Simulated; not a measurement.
# What NaTaS3 (model cell, started as cubic perovskite with Ta in the octahedra) distorts into, part 2 of 3

Which phase does NaTaS3 (model cell, started as cubic perovskite with Ta in the octahedra) fall into along its unstable mode, and how much energy does it gain?

DFT PBE, scalar-relativistic, plane waves, PAW; PAW set soft_1.

So far, highest frequency on the path or at a solved wavevector (cm⁻¹): step 2 (phonons on a q mesh) 493. Also lowest frequency on the path (cm⁻¹): step 2 -143.

The structure was built from a prototype and need not be the compound's stable phase.

## (4) The mode frozen in, largest atomic shift 0.04 Å

The atoms are moved along the unstable eigenvector, the largest shift by 0.04 Å, with the cell fixed.

The input, input.yaml:

```yaml
crystal:
  lattice:
    - [4.8341712185, 4.8341712185, 0.0]
    - [4.8341712185, 0.0, 4.8341712185]
    - [4.8341712185, 0.0, -4.8341712185]
  atoms:
    - { symbol: Na, position: [0.0, 0.0, 0.0] }
    - { symbol: Na, position: [0.0, 0.5, 0.5] }
    - { symbol: Ta, position: [0.5, 0.25, 0.75] }
    - { symbol: Ta, position: [0.5, 0.75, 0.25] }
    - { symbol: S, position: [0.5, 0.0, 0.0] }
    - { symbol: S, position: [0.5, 0.5, 0.5] }
    - { symbol: S, position: [0.0082744277, 0.4958627862, -0.0041372138] }
    - { symbol: S, position: [-0.0082744277, 0.0041372138, 0.5041372138] }
    - { symbol: S, position: [0.5, -0.0041372138, 0.4958627862] }
    - { symbol: S, position: [0.5, 0.5041372138, 0.0041372138] }
kpoints:
  mp_grid: { grid: [8, 8, 8] }
hamiltonian:
  xc: pbe
  pseudopotentials: { kind: paw, paw: { folder: soft_1 } }
scf:
  occupations: { method: methfessel_paxton, width: 0.2 }
output:
  forces: true
  stress: true
  eigenvalues: true
```

Started as:

```console
$ dft run input.yaml --threads 4 --pin off --max-ram 16384MiB --backend cpu --events-out ev --progress --plain --runs-dir out
```

Numbers of over 12 decimals in the logs are rounded to 6 here.

Log:

```text
[...]
Crystal: 10 atoms, lattice volume = 225.942 Å³
Basis set: ecut = 420 eV, 4477 PW (Γ), exchange–correlation on 96×96×96 points (8 copies of the dense FFT grid, shifted against one another)
Bands: 50, of which v1, the nominal top of the filled ones, is band 40 counted from 1 (39 counted from 0)
Symmetry: 16 space group operations
[...]
k-points: 59 of 512
[...]
k-point 0: bands = [... 36 lower, 5.5542, 5.6551, 5.7096, 5.7096, 6.3501, 6.3501, 6.4006, 8.1942, ... 6 higher]
  k-point 1: bands = [... 36 lower, 5.3652, 6.0023, 6.0868, 6.0994, 6.2906, 6.3044, 6.3937, 8.4639, ... 6 higher]
  k-point 2: bands = [... 36 lower, 5.1714, 5.8953, 5.9210, 6.0685, 6.6095, 6.7551, 6.7779, 8.4697, ... 6 higher]
  k-point 58: bands = [... 36 lower, 4.5298, 4.5298, 5.5593, 5.5593, 7.4542, 7.4542, 8.5891, 8.5891, ... 6 higher]
[key lines of the parts left out:]
SCF converged after 8 iterations
Free energy (F): -28260.260197 eV
Fermi energy:    6.215171 eV
P = ⅓ Tr σ = 0.0474 GPa (0.474 kbar)
```

The job ended after 11 s (4 threads of Arm Neoverse V1, shared host; peak memory 0.87 GiB).

Numbers from this step:

| Item | Value |
| --- | --- |
| pressure | 0.04740 GPa |
| gap on the k-mesh | 0.1254 eV |
| energy from the undistorted cell | -1.117 meV/atom |

The energy, extrapolated to zero smearing, is -1.12 meV/atom against the undistorted cell.

The run ends at a pressure of 0.05 GPa, with forces up to 0.019 eV/Å.

## (5) Energy along the mode, all amplitudes (two of the runs are shown above)

An imaginary frequency means negative curvature, so the energy should fall and then rise again as anharmonic terms take over.

Numbers from this step:

| Property | Result |
| --- | --- |
| depth at the lowest point sampled | 1.117 meV/atom |
| largest atomic shift at that point | 0.04 Å |

The energy from the parent by largest atomic shift:

| largest atomic shift (Å) | energy from the parent (meV/atom) |
| --- | --- |
| 0.0000 | 0 |
| 0.0400 | -1.12 |
| 0.0800 | 1.01 |
| 0.1400 | 21.1 |

Displacement at unit largest shift by atom:

```csv
atom,x (Å),y (Å),z (Å),size
Na1,0.00,0.00,0.00,0.00
Na2,0.00,0.00,0.00,0.00
Ta3,0.00,0.00,0.00,0.00
Ta4,0.00,0.00,0.00,0.00
S5,0.00,0.00,0.00,0.00
S6,0.00,0.00,0.00,0.00
S7,0.00,1.00,0.00,1.00
S8,0.00,-1.00,0.00,1.00
S9,-1.00,0.00,0.00,1.00
S10,1.00,0.00,0.00,1.00
```

The lowest of the steps tried is at 0.04 Å, 1.12 meV/atom below the parent; the bottom of the well need not coincide with a step.

## (6) Relaxing from the distorted cell

Starting from the lowest point found, all atoms and the cell are let go, so that strain and other modes of the same symmetry can join in.

input.yaml: that of step 4 with these lines changed.

```diff
@@ -27 +27,6 @@
   eigenvalues: true
+relax:
+  adjacent_minimum: "off"
+  f_tol: 0.002
+  max_steps: 120
+  cell: { stress_tol: 0.03 }
```

Log:

```text
[...]
Crystal: 10 atoms, lattice volume = 225.942 Å³
Basis set: ecut = 420 eV, 4477 PW (Γ), exchange–correlation on 96×96×96 points (8 copies of the dense FFT grid, shifted against one another)
Bands: 50, of which v1, the nominal top of the filled ones, is band 40 counted from 1 (39 counted from 0)
Symmetry: 16 space group operations
[...]
k-points: 59 of 512
[...]
SCF iter   1: F=—  HF=-28261.034966 eV  |F-HF|=—  |Δ(HF+E_count)|=         —  Δρ=3.75e-2  dr2=2.19e0  ethr=3.10e-3  ⟨swp⟩=8.1  Hψ=12457  notcnv=0
[...]
SCF iter   8: F=-28260.260197 eV  HF=-28260.260197 eV  |F-HF|=1.66e-8  |Δ(HF+E_count)|=   5.92e-8  S|Δr|=    0.00e0  Δρ=4.26e-6  dr2=7.57e-8  ethr=1.25e-10  ⟨swp⟩=11.6  Hψ=15627  notcnv=0
SCF 1 converged in 8 iterations: F = -28260.260197 eV  dr2 = 7.57e-8
[...]
relax step   1: F+E_penalty+E_count = -28260.26019658 eV  Δ(F+E_penalty+E_count) = +0.000e0 eV  max|allowed force component| = 1.863e-2 eV/Å  Δτ_max = 0.0000 Å  P = +0.047 GPa  Ω = 225.942 Å³  (8 SCF iters, dr2 threshold 1.00e-7 eV, accepted)
Crystal: 10 atoms, lattice volume = 226.116 Å³
[...]
SCF iter   5: F=-28260.260350 eV  HF=-28260.260350 eV  |F-HF|=7.89e-10  |Δ(HF+E_count)|=   3.47e-8  S|Δr|=    0.00e0  Δρ=1.28e-6  dr2=4.44e-9  ethr=2.71e-11  ⟨swp⟩=3.9  Hψ=12251  notcnv=0
SCF 2 converged in 5 iterations: F = -28260.260350 eV  dr2 = 4.44e-9
relax step   2: F+E_penalty+E_count = -28260.26035015 eV  Δ(F+E_penalty+E_count) = -1.536e-4 eV  max|allowed force component| = 1.539e-2 eV/Å  Δτ_max = 0.0013 Å  P = -0.009 GPa  Ω = 226.116 Å³  energy of the carried Pulay correction = -1.863e-5 eV  (5 SCF iters, dr2 threshold 2.17e-8 eV, accepted)
Crystal: 10 atoms, lattice volume = 226.133 Å³
[...]
SCF iter   6: F=-28260.260441 eV  HF=-28260.260441 eV  |F-HF|=2.11e-10  |Δ(HF+E_count)|=   2.18e-9  S|Δr|=    0.00e0  Δρ=5.06e-7  dr2=5.56e-10  ethr=1.85e-11  ⟨swp⟩=5.4  Hψ=10457  notcnv=0
[...]
SCF 3 converged in 6 iterations: F = -28260.260441 eV  dr2 = 5.56e-10
relax step   3: F+E_penalty+E_count = -28260.26044094 eV  Δ(F+E_penalty+E_count) = -9.079e-5 eV  max|allowed force component| = 3.279e-3 eV/Å  Δτ_max = 0.0024 Å  P = +0.002 GPa  Ω = 226.133 Å³  energy of the carried Pulay correction = -2.041e-5 eV  (6 SCF iters, dr2 threshold 1.48e-8 eV, accepted)
[...]
relax step   4: F+E_penalty+E_count = -28260.26044370 eV  Δ(F+E_penalty+E_count) = -2.762e-6 eV  max|allowed force component| = 1.976e-4 eV/Å  Δτ_max = 0.0006 Å  P = -0.005 GPa  Ω = 226.164 Å³  energy of the carried Pulay correction = -2.367e-5 eV  (5 SCF iters, dr2 threshold 6.72e-10 eV, accepted)
[...]
SCF iter   6: F=-28260.260475 eV  HF=-28260.260475 eV  |F-HF|=3.64e-12  |Δ(HF+E_count)|=  1.82e-11  S|Δr|=    0.00e0  Δρ=3.24e-8  dr2=2.50e-12  ethr=1.00e-12  ⟨swp⟩=6.7  Hψ=11002  notcnv=0
SCF 5 converged in 6 iterations: F = -28260.260475 eV  dr2 = 2.50e-12
relax step   5: F+E_penalty+E_count = -28260.26047455 eV  Δ(F+E_penalty+E_count) = -3.085e-5 eV  max|allowed force component| = 1.838e-4 eV/Å  Δτ_max = 0.0000 Å  P = -0.005 GPa  Ω = 226.164 Å³  stress off target by 5.70e-3 GPa  SCF on the basis re-selected at this cell (its energy is not comparable with the rows above)  (6 SCF iters)
basis re-selected at this cell: Δ(F+E_penalty+E_count) = -3.085e-5 eV, ΔP = -0.000 GPa vs the last step (what re-selecting the basis moved, of the pressure what is left beyond the Pulay correction that the steps carried, after the strain that the cell walked since its last selection, with what the two solves' SCF thresholds leave and, on support functions, any second-order correction that the steps lacked; it is no m [...]
SCF converged after 6 iterations
[...]
Free energy (F): -28260.260475 eV
[...]
Internal energy: -28260.269944 eV  (E = F + TS)
E sigma→0 (E₀):  -28260.262842 eV
Entropy (-TS):   0.009469 eV (0.947 meV/atom)
Fermi energy:    6.204159 eV
[...]
--- Forces (eV/Å), atoms counted from 1 ---
  atom   1  Na     0.00000000     0.00000000     0.00000000
  atom   2  Na     0.00000000     0.00000000     0.00000000
  atom   3  Ta     0.00000000     0.00000000     0.00000000
  atom   4  Ta     0.00000000     0.00000000     0.00000000
  atom   5  S      0.00000000     0.00000000     0.00000000
  atom   6  S      0.00000000     0.00000000     0.00000000
  atom   7  S      0.00000000    -0.00018380     0.00000000
  atom   8  S      0.00000000     0.00018380     0.00000000
  atom   9  S      0.00018380     0.00000000     0.00000000
  atom  10  S     -0.00018380     0.00000000     0.00000000
  max |Σ_I F_I| component: 5.20e-18 eV/Å
--- Stress (GPa, compression-positive) ---
       -0.005035      -0.000000       0.000000
       -0.000000      -0.005035       0.000000
        0.000000       0.000000      -0.005702
  P = ⅓ Tr σ = -0.0053 GPa (-0.053 kbar)
--- Band table (eV; the first three rows and the last of 59) ---
  k-point 0: bands = [... 36 lower, 5.5435, 5.6334, 5.6958, 5.6958, 6.3440, 6.3440, 6.4019, 8.1753, ... 6 higher]
  k-point 1: bands = [... 36 lower, 5.3551, 5.9726, 6.0670, 6.0808, 6.2906, 6.3038, 6.4022, 8.4444, ... 6 higher]
  k-point 2: bands = [... 36 lower, 5.1614, 5.8766, 5.9091, 6.0543, 6.6039, 6.7468, 6.7749, 8.4575, ... 6 higher]
  k-point 58: bands = [... 36 lower, 4.5216, 4.5216, 5.5521, 5.5521, 7.4476, 7.4476, 8.5720, 8.5720, ... 6 higher]
--- Relaxed structure (4 steps of the walk, 4 accepted, 1 SCFs on fresh bases) ---
  F+E_penalty+E_count = -28260.26047455 eV   max|allowed force component| = 1.838e-4 eV/Å   (the final SCF, on the basis selected at the relaxed cell)
  cell:  # Å, volume = 226.1635 Å³
    - [4.837792, 4.837792, 0.0]
    - [4.837792, 0, 4.831682]
    - [4.837792, 0, -4.831682]
  atoms:
    - { symbol: Na, position: [0, 0, 0] }
    - { symbol: Na, position: [0, 0.5, 0.5] }
    - { symbol: Ta, position: [0.5, 0.25, 0.75] }
    - { symbol: Ta, position: [0.5, 0.75, 0.25] }
    - { symbol: S, position: [0.5, 0, 0] }
    - { symbol: S, position: [0.5, 0.5, 0.5] }
    - { symbol: S, position: [0.00914792, 0.495426, -0.00457396] }
    - { symbol: S, position: [-0.00914792, 0.00457396, 0.504574] }
    - { symbol: S, position: [0.5, -0.00457396, 0.495426] }
    - { symbol: S, position: [0.5, 0.504574, 0.00457396] }
```

Run time: 54 s. Hardware: 4 threads; peak memory 0.92 GiB.

Little changed from the start: no atom moved by 0.005 Å and no cell edge by 0.1 %.

This step gave:

```
pressure          : -0.005257 GPa
volume per atom   : 22.62 Å³
gap on the k-mesh : 0.1413 eV
```

The distorted start has space group I4/mcm; the relaxation ends in I4/mcm.

## (7) The new phase in its own primitive cell

The relaxed structure is symmetrised, reduced to its primitive cell and relaxed tightly, as its phonons need.

The input, input.yaml:

```yaml
crystal:
  lattice:
    - [-3.4208351974, 3.4208351974, 4.8316816546]
    - [3.4208351974, -3.4208351974, 4.8316816546]
    - [3.4208351974, 3.4208351974, -4.8316816546]
  atoms:
    - { symbol: Na, position: [0.75, 0.75, 0.0] }
    - { symbol: Na, position: [0.25, 0.25, 0.0] }
    - { symbol: Ta, position: [0.0, 0.5, 0.5] }
    - { symbol: Ta, position: [0.5, 0.0, 0.5] }
    - { symbol: S, position: [0.75, 0.25, 0.5] }
    - { symbol: S, position: [0.25, 0.75, 0.5] }
    - { symbol: S, position: [0.7545739601, 0.2545739601, 0.0091479202] }
    - { symbol: S, position: [0.2454260399, 0.7454260399, 0.9908520798] }
    - { symbol: S, position: [0.2545739601, 0.2454260399, 0.5] }
    - { symbol: S, position: [0.7454260399, 0.7545739601, 0.5] }
kpoints:
  mp_grid: { grid: [6, 6, 6] }
hamiltonian:
  xc: pbe
  pseudopotentials: { kind: paw, paw: { folder: soft_1 } }
scf:
  occupations: { method: methfessel_paxton, width: 0.2 }
output:
  forces: true
  stress: true
  eigenvalues: true
relax:
  adjacent_minimum: "off"
  f_tol: 0.001
  max_steps: 60
  cell: { stress_tol: 0.01 }
```

Log:

```text
[...]
Crystal: 10 atoms, lattice volume = 226.164 Å³
Basis set: ecut = 420 eV, 4477 PW (Γ), exchange–correlation on 96×96×96 points (8 copies of the dense FFT grid, shifted against one another)
Bands: 50, of which v1, the nominal top of the filled ones, is band 40 counted from 1 (39 counted from 0)
Symmetry: 16 space group operations
[...]
k-points: 30 of 216
[...]
- { symbol: Na, position: [0.250000, 0.250000, 0] }
    - { symbol: Ta, position: [0, 0.5, 0.5] }
    - { symbol: Ta, position: [0.5, 0, 0.5] }
    - { symbol: S, position: [0.750000, 0.25, 0.5] }
    - { symbol: S, position: [0.25, 0.750000, 0.5] }
    - { symbol: S, position: [0.754769, 0.254769, 0.00953854] }
    - { symbol: S, position: [0.245231, 0.745231, 0.990461] }
    - { symbol: S, position: [0.254769, 0.245231, 0.5] }
    - { symbol: S, position: [0.745231, 0.754769, 0.5] }
[key lines of the parts left out:]
SCF converged after 7 iterations
Free energy (F): -28260.259666 eV
Fermi energy:    6.223337 eV
P = ⅓ Tr σ = -0.0038 GPa (-0.038 kbar)
```

Wall time 23 s (4 threads); peak memory 0.76 GiB.

Little changed from the start: no atom moved by 0.005 Å and no cell edge by 0.1 %.

Numbers from this step:

```
pressure           : -0.003832 GPa
volume per atom    : 22.63 Å³
gap on the k-mesh  : 0.1932 eV
direct gap on mesh : 0.2222 eV
```

The largest force component left is 0.71 meV/Å and the pressure is -0.004 GPa, within the tolerances set. The cell now holds 22.63 Å³/atom.

[end of part 2 of 3]

[Logs are printed without paths, hosts, clocks, repeated set-up lines and the standing remarks that a program may print on its own settings, such as how far it seeks lower states.]

[Hosts, paths, dates, database ids (printed as entryN), source tags and the programs' standing remarks are cut or masked in the printed files.]
